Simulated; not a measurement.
# The perfect Ca wire of staggered 4-rings about a central row

What gap, if any, does the Ca wire of staggered 4-rings about a central row have, and how does it change with the functional and under strain?

Main program and level: unnamed code; DFT PBE, plane waves, PAW; relaxation of a wire's period, in the first sound run; inputs show where later runs differ.

## Step 1: Set-up

The cell holds 10 atoms: 10 Ca. Cell: a = 13.334 Å, b = 13.334 Å, c = 6.689 Å, α = 90.0°, β = 90.0°, γ = 90.0°. Vacuum lies along a and b. The structure's axis is c.

Coordinates:

```cif
data_structure
_symmetry_space_group_name_H-M 'P 1'
_symmetry_Int_Tables_number 1
_cell_length_a 13.3340
_cell_length_b 13.3340
_cell_length_c 6.6892
_cell_angle_alpha 90.000
_cell_angle_beta 90.000
_cell_angle_gamma 90.000
_cell_volume 1189.32
loop_
_atom_site_label
_atom_site_type_symbol
_atom_site_fract_x
_atom_site_fract_y
_atom_site_fract_z
_atom_site_occupancy
Ca1 Ca 0.25499 0.49999 0.00000 1
Ca2 Ca 0.49999 0.74499 0.00000 1
Ca3 Ca 0.49999 0.25499 0.00000 1
Ca4 Ca 0.74499 0.49999 0.00000 1
Ca5 Ca 0.49999 0.49999 0.25000 1
Ca6 Ca 0.32675 0.67323 0.50000 1
Ca7 Ca 0.32675 0.32675 0.50000 1
Ca8 Ca 0.67323 0.67323 0.50000 1
Ca9 Ca 0.67323 0.32675 0.50000 1
Ca10 Ca 0.49999 0.49999 0.75000 1
```

## Step 2: Relaxation of atoms and period

Band widths follow the bond lengths, so the wire is relaxed first. The atoms and the third cell vector are free; the box across stays fixed as vacuum. A Fermi-Dirac smearing is set since the result may be a metal. The pressure printed is a third of the stress's trace over the whole box, vacuum included; only the stress along the axis is relaxed.

File input.yaml:

```yaml
crystal:
  lattice:
    - [13.334, 0.0, 0.0]
    - [0.0, 13.334, 0.0]
    - [0.0, 0.0, 6.68923015]
  atoms:
    - { symbol: Ca, position: [0.254987251, 0.4999875, 0.0] }
    - { symbol: Ca, position: [0.4999875, 0.74498775, 0.0] }
    - { symbol: Ca, position: [0.4999875, 0.254987251, 0.0] }
    - { symbol: Ca, position: [0.74498775, 0.4999875, 0.0] }
    - { symbol: Ca, position: [0.4999875, 0.4999875, 0.25] }
    - { symbol: Ca, position: [0.326746162, 0.673228838, 0.5] }
    - { symbol: Ca, position: [0.326746162, 0.326746162, 0.5] }
    - { symbol: Ca, position: [0.673228838, 0.673228838, 0.5] }
    - { symbol: Ca, position: [0.673228838, 0.326746162, 0.5] }
    - { symbol: Ca, position: [0.4999875, 0.4999875, 0.75] }
kpoints:
  mp_grid: { grid: [1, 1, 12] }
scf:
  occupations: { method: fermi_dirac, width: 0.05 }
hamiltonian:
  xc: pbe
relax:
  cell: { fix: [a, b, alpha, beta, gamma] }
  max_steps: 60
```

Started as:

```
> dft run input.yaml --threads 4 --pin off --max-ram 16384MiB --backend cpu --events-out ev --progress --plain --runs-dir out
```

Numbers of over 12 decimals in the logs are rounded to 6 here.

Output:

```text
Engine: dft, x86_64-unknown-linux-gnu
Pseudopotentials: kind: paw
Pseudopotential: Ca, paw, valence charge 10, recommended cutoff 420 eV (normal), Ca.paw
Functional definition: PBE
  parameter kappa = 0.804
  parameter beta = 0.066725
  exchange = pbe_x(kappa = kappa, mu = beta*pi^2/3)
  correlation = pbe_c(beta = beta)
Crystal: 10 atoms, lattice volume = 1189.315 Å³
Basis set: ecut = 420 eV, 23179 PW (Γ), exchange–correlation on 180×180×90 points (8 copies of the dense FFT grid, shifted against one another)
Bands: 60, of which v1, the nominal top of the filled ones, is band 50 counted from 1 (49 counted from 0)
Symmetry: 16 space group operations
Space group: P4/mmm (ITA 123), of the structure as read, at distance tolerance 1.1e-4 Å
k-points: 7 of 12
Non-local potential: Ca, projectors of the file, l = 0: 3, l = 1: 2, l = 2: 2
PAW form: soft (Blöchl's): semilocal exchange-correlation on the pseudo side does not see the compensation charge
PAW one-centre angular grid: Ca, 110 points (default); XC on 64 Gauss nodes
Initial density: superposition of atomic densities (neutral atoms: chi_scale 0, normalization atom), corrected by the library's trained network
Initial wavefunctions: pseudopotential atomic-orbital guess
Functional: x = pbe(κ = 0.804, μ = 0.219515), c = pbe(β = 0.066725)
SCF iter   1: F=—  HF=-18162.544217 eV  |F-HF|=—  |Δ(HF+E_count)|=         —  Δρ=1.56e-3  dr2=3.23e-1  ethr=1.77e-3  ⟨swp⟩=16.0  Hψ=2385  notcnv=0
preconditioner: auto → LDOS  [metal: Δε(μ)=0.078 eV  Ē_g=1.757 eV  σ=0.050 eV  W_gap=0.37  n_scr=118 (ndim 8)  ℏωp=4.8 eV  f_vac=0.452  D(μ)=7.83/eV (n_scr^D=30)  β→1.0]
SCF iter   2: F=—  HF=-18162.536570 eV  |F-HF|=—  |Δ(HF+E_count)|=   7.65e-3  Δρ=9.72e-4  dr2=8.03e-2  ethr=3.23e-4  ⟨swp⟩=5.0  Hψ=718  notcnv=0
SCF iter   3: F=—  HF=-18162.529032 eV  |F-HF|=—  |Δ(HF+E_count)|=   7.54e-3  Δρ=3.88e-4  dr2=6.54e-3  ethr=8.03e-5  ⟨swp⟩=3.6  Hψ=1022  notcnv=0
SCF iter   4: F=—  HF=-18162.528735 eV  |F-HF|=—  |Δ(HF+E_count)|=   2.97e-4  Δρ=1.03e-4  dr2=2.67e-4  ethr=6.54e-6  ⟨swp⟩=2.1  Hψ=707  notcnv=0
SCF iter   5: F=—  HF=-18162.528791 eV  |F-HF|=—  |Δ(HF+E_count)|=   5.55e-5  Δρ=2.29e-5  dr2=1.28e-5  ethr=2.67e-7  ⟨swp⟩=2.9  Hψ=734  notcnv=0
SCF iter   6: F=—  HF=-18162.528601 eV  |F-HF|=—  |Δ(HF+E_count)|=   1.90e-4  Δρ=6.94e-6  dr2=1.57e-6  ethr=1.28e-8  ⟨swp⟩=3.3  Hψ=772  notcnv=0
SCF iter   7: F=—  HF=-18162.528601 eV  |F-HF|=—  |Δ(HF+E_count)|=   2.31e-7  Δρ=3.35e-6  dr2=2.48e-7  ethr=1.57e-9  ⟨swp⟩=2.1  Hψ=720  notcnv=0
SCF iter   8: F=-18162.528601 eV  HF=-18162.528601 eV  |F-HF|=2.13e-9  |Δ(HF+E_count)|=   6.96e-9  Δρ=7.71e-7  dr2=1.23e-8  ethr=1.00e-10  ⟨swp⟩=6.4  Hψ=1324  notcnv=0
SCF 1 converged in 8 iterations: F = -18162.528601 eV  dr2 = 1.23e-8
  greatest PAW one-centre occupation: 0.996 electrons in one spin orbital (limit 2), on the Ca atom at site 9 (counted from 0), in its partial waves of l = 0
relax step   1: F+E_penalty+E_count = -18162.52860149 eV  Δ(F+E_penalty+E_count) = +0.000e0 eV  max|allowed force component| = 2.207e-1 eV/Å  Δτ_max = 0.0000 Å  P = -0.414 GPa  Ω = 1189.315 Å³  fix = [a, b, alpha, beta, gamma]  reactions: a -0.582, b -0.582 GPa  (8 SCF iters, dr2 threshold 1.00e-7 eV, accepted)
Crystal: 10 atoms, lattice volume = 1197.321 Å³
Basis set: ecut = 420 eV, 23363 PW (Γ), exchange–correlation on 180×180×90 points (8 copies of the dense FFT grid, shifted against one another)
Initial density: handed on by an earlier stage of this run
Initial wavefunctions: those handed on with the density
iter 1 solved again at ethr=1.11e-4 eV; its pass at ethr=3.10e-3 eV (dr2=1.11e-1 eV) is discarded
SCF iter   1: F=—  HF=-18162.658949 eV  |F-HF|=—  |Δ(HF+E_count)|=         —  Δρ=1.42e-3  dr2=1.88e-1  ethr=1.11e-4  ⟨swp⟩=2.3  Hψ=2142  notcnv=0
eigensolver tolerance schedule calibrated: the retry pair's looser diagonalisation under-reported the residual by θ = 0.41 (0.28/decade); ethr = c·dr2/N_el runs at the constant in force after the calibration composes with the one it found (an armed cap, an earlier calibration), c = 1.2e-2
preconditioner: auto → LDOS  [metal: Δε(μ)=0.119 eV  Ē_g=1.810 eV  σ=0.050 eV  W_gap=0.49  n_scr=118 (ndim 8)  ℏωp=4.8 eV  f_vac=0.462  D(μ)=7.39/eV (n_scr^D=30)  β→1.0]
SCF iter   2: F=—  HF=-18162.652676 eV  |F-HF|=—  |Δ(HF+E_count)|=   6.27e-3  Δρ=9.24e-4  dr2=1.09e-1  ethr=2.35e-5  ⟨swp⟩=4.4  Hψ=986  notcnv=0
SCF iter   3: F=—  HF=-18162.640718 eV  |F-HF|=—  |Δ(HF+E_count)|=   1.20e-2  Δρ=1.90e-4  dr2=1.14e-3  ethr=1.36e-5  ⟨swp⟩=3.0  Hψ=814  notcnv=0
SCF iter   4: F=—  HF=-18162.640701 eV  |F-HF|=—  |Δ(HF+E_count)|=   1.76e-5  Δρ=8.09e-5  dr2=1.29e-4  ethr=1.42e-7  ⟨swp⟩=3.0  Hψ=839  notcnv=0
SCF iter   5: F=—  HF=-18162.640585 eV  |F-HF|=—  |Δ(HF+E_count)|=   1.16e-4  Δρ=1.23e-5  dr2=3.14e-6  ethr=1.62e-8  ⟨swp⟩=3.0  Hψ=820  notcnv=0
SCF iter   6: F=-18162.640586 eV  HF=-18162.640586 eV  |F-HF|=6.98e-8  |Δ(HF+E_count)|=   1.34e-6  Δρ=3.78e-6  dr2=3.12e-7  ethr=1.25e-10  ⟨swp⟩=5.7  Hψ=1348  notcnv=0
SCF 2 converged in 6 iterations: F = -18162.640586 eV  dr2 = 3.12e-7
relax step   2: F+E_penalty+E_count = -18162.64058614 eV  Δ(F+E_penalty+E_count) = -1.120e-1 eV  max|allowed force component| = 1.341e-1 eV/Å  Δτ_max = 0.0807 Å  P = -0.267 GPa  Ω = 1197.321 Å³  energy of the carried Pulay correction = -1.135e-4 eV  fix = [a, b, alpha, beta, gamma]  reactions: a -0.381, b -0.381 GPa  (6 SCF iters, dr2 threshold 1.00e-6 eV, accepted)
Crystal: 10 atoms, lattice volume = 1210.221 Å³
Basis set: ecut = 420 eV, 23675 PW (Γ), exchange–correlation on 180×180×90 points (8 copies of the dense FFT grid, shifted against one another)
iter 1 solved again at ethr=3.78e-4 eV; its pass at ethr=3.10e-3 eV (dr2=3.78e-1 eV) is discarded
SCF iter   1: F=—  HF=-18162.739903 eV  |F-HF|=—  |Δ(HF+E_count)|=         —  Δρ=2.23e-3  dr2=4.73e-1  ethr=3.78e-4  ⟨swp⟩=1.0  Hψ=2239  notcnv=0
eigensolver tolerance schedule calibrated: the retry pair's looser diagonalisation under-reported the residual by θ = 0.20 (0.22/decade); ethr = c·dr2/N_el runs at the constant in force after the calibration composes with the one it found (an armed cap, an earlier calibration), c = 2.1e-2
preconditioner: auto → LDOS  [metal: Δε(μ)=0.086 eV  Ē_g=1.818 eV  σ=0.050 eV  W_gap=0.40  n_scr=118 (ndim 8)  ℏωp=4.8 eV  f_vac=0.485  D(μ)=7.00/eV (n_scr^D=14)  β→1.0]
SCF iter   2: F=—  HF=-18162.732324 eV  |F-HF|=—  |Δ(HF+E_count)|=   7.58e-3  Δρ=1.59e-3  dr2=3.45e-1  ethr=9.90e-5  ⟨swp⟩=5.3  Hψ=974  notcnv=0
SCF iter   3: F=—  HF=-18162.693044 eV  |F-HF|=—  |Δ(HF+E_count)|=   3.93e-2  Δρ=2.91e-4  dr2=2.53e-3  ethr=7.22e-5  ⟨swp⟩=4.1  Hψ=885  notcnv=0
SCF iter   4: F=—  HF=-18162.693319 eV  |F-HF|=—  |Δ(HF+E_count)|=   2.75e-4  Δρ=1.39e-4  dr2=3.81e-4  ethr=5.30e-7  ⟨swp⟩=3.0  Hψ=827  notcnv=0
SCF iter   5: F=—  HF=-18162.693154 eV  |F-HF|=—  |Δ(HF+E_count)|=   1.65e-4  Δρ=2.46e-5  dr2=1.15e-5  ethr=7.97e-8  ⟨swp⟩=3.0  Hψ=760  notcnv=0
SCF iter   6: F=-18162.693157 eV  HF=-18162.693157 eV  |F-HF|=4.99e-8  |Δ(HF+E_count)|=   3.30e-6  Δρ=5.76e-6  dr2=7.16e-7  ethr=2.09e-10  ⟨swp⟩=7.1  Hψ=1577  notcnv=0
SCF 3 converged in 6 iterations: F = -18162.693157 eV  dr2 = 7.16e-7
relax step   3: F+E_penalty+E_count = -18162.69315709 eV  Δ(F+E_penalty+E_count) = -5.257e-2 eV  max|allowed force component| = 6.982e-2 eV/Å  Δτ_max = 0.1120 Å  P = -0.024 GPa  Ω = 1210.221 Å³  energy of the carried Pulay correction = -2.949e-4 eV  fix = [a, b, alpha, beta, gamma]  reactions: a -0.059, b -0.059 GPa  (6 SCF iters, dr2 threshold 1.00e-6 eV, accepted)
[...]
relax step   4: F+E_penalty+E_count = -18162.69476585 eV  Δ(F+E_penalty+E_count) = -1.609e-3 eV  max|allowed force component| = 7.345e-2 eV/Å  Δτ_max = 0.0193 Å  P = -0.064 GPa  Ω = 1210.493 Å³  energy of the carried Pulay correction = -2.987e-4 eV  fix = [a, b, alpha, beta, gamma]  reactions: a -0.106, b -0.106 GPa  (6 SCF iters, dr2 threshold 3.05e-7 eV, accepted)
[...]
relax step   5: F+E_penalty+E_count = -18162.69555567 eV  Δ(F+E_penalty+E_count) = -7.898e-4 eV  max|allowed force component| = 3.325e-3 eV/Å  Δτ_max = 0.0114 Å  P = -0.078 GPa  Ω = 1214.608 Å³  energy of the carried Pulay correction = -3.561e-4 eV  fix = [a, b, alpha, beta, gamma]  reactions: a -0.111, b -0.111 GPa  (5 SCF iters, dr2 threshold 3.37e-7 eV, accepted)
Basis set: ecut = 420 eV, 23723 PW (Γ), exchange–correlation on 180×180×96 points (8 copies of the dense FFT grid, shifted against one another)
Initial wavefunctions: pseudopotential atomic-orbital guess (no wavefunctions were taken with the density)
iter 1 solved again at ethr=1.87e-7 eV; its pass at ethr=3.10e-3 eV (dr2=1.87e-4 eV) is discarded
SCF iter   1: F=—  HF=-18162.696148 eV  |F-HF|=—  |Δ(HF+E_count)|=         —  Δρ=1.42e-5  dr2=3.86e-7  ethr=1.87e-7  ⟨swp⟩=9.4  Hψ=3967  notcnv=0
preconditioner: auto → LDOS  [metal: Δε(μ)=0.054 eV  Ē_g=1.796 eV  σ=0.050 eV  W_gap=0.26  n_scr=118 (ndim 8)  ℏωp=4.8 eV  f_vac=0.479  D(μ)=7.71/eV (n_scr^D=30)  β→1.0]
SCF iter   2: F=—  HF=-18162.695907 eV  |F-HF|=—  |Δ(HF+E_count)|=   2.41e-4  Δρ=1.94e-6  dr2=5.14e-8  ethr=3.86e-10  ⟨swp⟩=5.0  Hψ=1128  notcnv=0
SCF iter   3: F=—  HF=-18162.695907 eV  |F-HF|=—  |Δ(HF+E_count)|=   5.28e-8  Δρ=9.27e-7  dr2=3.42e-8  ethr=5.14e-11  ⟨swp⟩=2.7  Hψ=789  notcnv=0
SCF iter   4: F=—  HF=-18162.695907 eV  |F-HF|=—  |Δ(HF+E_count)|=   1.05e-9  Δρ=3.52e-7  dr2=2.46e-9  ethr=3.42e-11  ⟨swp⟩=2.0  Hψ=669  notcnv=0
SCF iter   5: F=—  HF=-18162.695907 eV  |F-HF|=—  |Δ(HF+E_count)|=   1.30e-9  Δρ=1.18e-7  dr2=2.97e-10  ethr=2.46e-12  ⟨swp⟩=3.0  Hψ=733  notcnv=0
SCF iter   6: F=-18162.695907 eV  HF=-18162.695907 eV  |F-HF|=4.37e-11  |Δ(HF+E_count)|=   1.42e-9  Δρ=3.50e-8  dr2=1.82e-11  ethr=1.00e-12  ⟨swp⟩=6.7  Hψ=1349  notcnv=0
SCF 6 converged in 6 iterations: F = -18162.695907 eV  dr2 = 1.82e-11
relax step   6: F+E_penalty+E_count = -18162.69590684 eV  Δ(F+E_penalty+E_count) = -3.512e-4 eV  max|allowed force component| = 3.299e-3 eV/Å  Δτ_max = 0.0000 Å  P = -0.078 GPa  Ω = 1214.608 Å³  fix = [a, b, alpha, beta, gamma]  reactions: a -0.112, b -0.112 GPa  stress off target by 9.89e-3 GPa on what of the cell is left free  SCF on the basis re-selected at this cell (its energy is not comparable with the rows above)  (6 SCF iters)
basis re-selected at this cell: Δ(F+E_penalty+E_count) = -3.512e-4 eV, ΔP = -0.000 GPa vs the last step (what re-selecting the basis moved, of the pressure what is left beyond the Pulay correction that the steps carried, after the strain that the cell walked since its last selection, with what the two solves' SCF thresholds leave and, on support functions, any second-order correction that the steps lacked; it is no measure of the basis error at this ecutwfc). The dense FFT grid was sized anew with the basis: this SCF ran on 90×90×48 points, the steps before it on 90×90×45, so part of this shift can come from that change (see relax.cell in the input reference). [rest of the remark cut]
SCF converged after 6 iterations
Free energy (F): -18162.695907 eV
Harris-Foulkes:  -18162.695907 eV  (|F-HF|=4.37e-11)
Internal energy: -18162.632250 eV  (E = F + TS)
E sigma→0 (E₀):  -18162.664078 eV
Entropy (-TS):   -0.063657 eV (-6.366 meV/atom)
Fermi energy:    0.235309 eV
--- Per-component energies (eV) ---
  E_band       = -2264.208687
  E_kinetic    = 2748.900748
  E_local      = -20420.935661  (includes V_loc(G=0)·N_el)
  E_nonlocal   = 637.921344
  E_hartree    = 8550.114066
  E_xc         = -1352.685161
  E_vxc        = -1685.502410  (∫ρ·V_xc dr)
  E_paw        = -8582.301344  (= ΣΔE_a)
  E_vpaw       = -644.820701  (= ΣTr[D̂ρ^β])
  E_aug_tail   = -0.000061  (compensation charges beyond the density's cutoff)
  E_ewald      = 256.353819
  E_smearing   = -0.063657  (= −TS)
  E_closure    = 0.000000  (closes the sum)
  Σ components = -18162.695907   (vs F -18162.695907, Δ=0.00e0)
--- Forces (eV/Å), atoms counted from 1 ---
  atom   1  Ca     0.00018174     0.00000000     0.00000000
  atom   2  Ca     0.00000000    -0.00018174     0.00000000
  atom   3  Ca     0.00000000     0.00018174     0.00000000
  atom   4  Ca    -0.00018174     0.00000000     0.00000000
  atom   5  Ca    -0.00000000     0.00000000    -0.00292372
  atom   6  Ca     0.00329890    -0.00329890     0.00000000
  atom   7  Ca     0.00329890     0.00329890     0.00000000
  atom   8  Ca    -0.00329890    -0.00329890     0.00000000
  atom   9  Ca    -0.00329890     0.00329890     0.00000000
  atom  10  Ca     0.00000000     0.00000000     0.00292372
  max |Σ_I F_I| component: 1.30e-18 eV/Å
--- Stress (GPa, compression-positive) ---
       -0.111602       0.000000       0.000000
        0.000000      -0.111602       0.000000
        0.000000       0.000000      -0.009887
  P = ⅓ Tr σ = -0.0777 GPa (-0.777 kbar)
--- Relaxed structure (5 steps of the walk, 5 accepted, 1 SCFs on fresh bases) ---
  F+E_penalty+E_count = -18162.69590684 eV   max|allowed force component| = 3.299e-3 eV/Å   (the final SCF, on the basis selected at the relaxed cell)
  cell:  # Å, volume = 1214.6082 Å³
    - [13.334, 0.0, 0.0]
    - [0.0, 13.334, 0.0]
    - [0.0, 0.0, 6.831488]
  atoms:
    - { symbol: Ca, position: [0.267046, 0.4999875001, 0.0] }
    - { symbol: Ca, position: [0.4999875001, 0.732929, 0.0] }
    - { symbol: Ca, position: [0.4999875001, 0.267046, 0.0] }
    - { symbol: Ca, position: [0.732929, 0.4999875001, 0.0] }
    - { symbol: Ca, position: [0.4999875001, 0.4999875001, 0.249253] }
    - { symbol: Ca, position: [0.336183, 0.663792, 0.500000] }
    - { symbol: Ca, position: [0.336183, 0.336183, 0.500000] }
    - { symbol: Ca, position: [0.663792, 0.663792, 0.500000] }
    - { symbol: Ca, position: [0.663792, 0.336183, 0.500000] }
    - { symbol: Ca, position: [0.4999875001, 0.4999875001, 0.750747] }
```

Run time: 43 s. Hardware: 4 threads of Intel Xeon 6975P-C (Granite Rapids), shared host; peak memory 2 GiB; 2.7 min of CPU time.

Step by step:

| step | energy less that of the first step (eV) | largest force component (eV/Å) | pressure (GPa) | volume (Å³) |
| --- | --- | --- | --- | --- |
| 1 | 0.0000 | 0.2207 | -0.41 | 1189.32 |
| 2 | -0.1120 | 0.1341 | -0.27 | 1197.32 |
| 3 | -0.1646 | 0.0698 | -0.02 | 1210.22 |
| 4 | -0.1662 | 0.0734 | -0.06 | 1210.49 |
| 5 | -0.1670 | 0.0033 | -0.08 | 1214.61 |
| 6* | -0.1673 | 0.0033 | -0.08 | 1214.61 |

Relaxation steps marked * repeat the geometry before them on a plane-wave basis chosen anew for their cell, so energy and pressure can jump there.

The run keeps the 16 symmetry operations that it works with, so distortions that break them were not tested.

| cell as run | before | after | change |
| --- | --- | --- | --- |
| c (Å) | 6.689 | 6.831 | +2.1 % |

The atoms that moved most (Å, along periodic axes as changes of fractional coordinates times the final cell, across vacuum about the mean position):

| atom | dx | dy | dz | length |
| --- | --- | --- | --- | --- |
| Ca7 | 0.126 | 0.126 | 0.000 | 0.178 |
| Ca6 | 0.126 | -0.126 | 0.000 | 0.178 |
| Ca9 | -0.126 | 0.126 | 0.000 | 0.178 |
| Ca8 | -0.126 | -0.126 | 0.000 | 0.178 |
| Ca2 | 0.000 | -0.161 | 0.000 | 0.161 |
| Ca4 | -0.161 | 0.000 | 0.000 | 0.161 |
| Ca1 | 0.161 | 0.000 | 0.000 | 0.161 |
| Ca3 | 0.000 | 0.161 | 0.000 | 0.161 |

This step gave:

| Property | Result |
| --- | --- |
| energy at zero smearing | -18162.6641 eV |
| cell length along the wire | 6.831 Å |

The cell's length comes to 6.831 Å with spin left out.

(Continued in part 2 of 3.)

[Logs are printed without paths, hosts, clocks, repeated set-up lines and the standing remarks that a program may print on its own settings, such as how far it seeks lower states.]

[Hosts, paths, dates, database ids (printed as entryN), source tags and the programs' standing remarks are cut or masked in the printed files.]
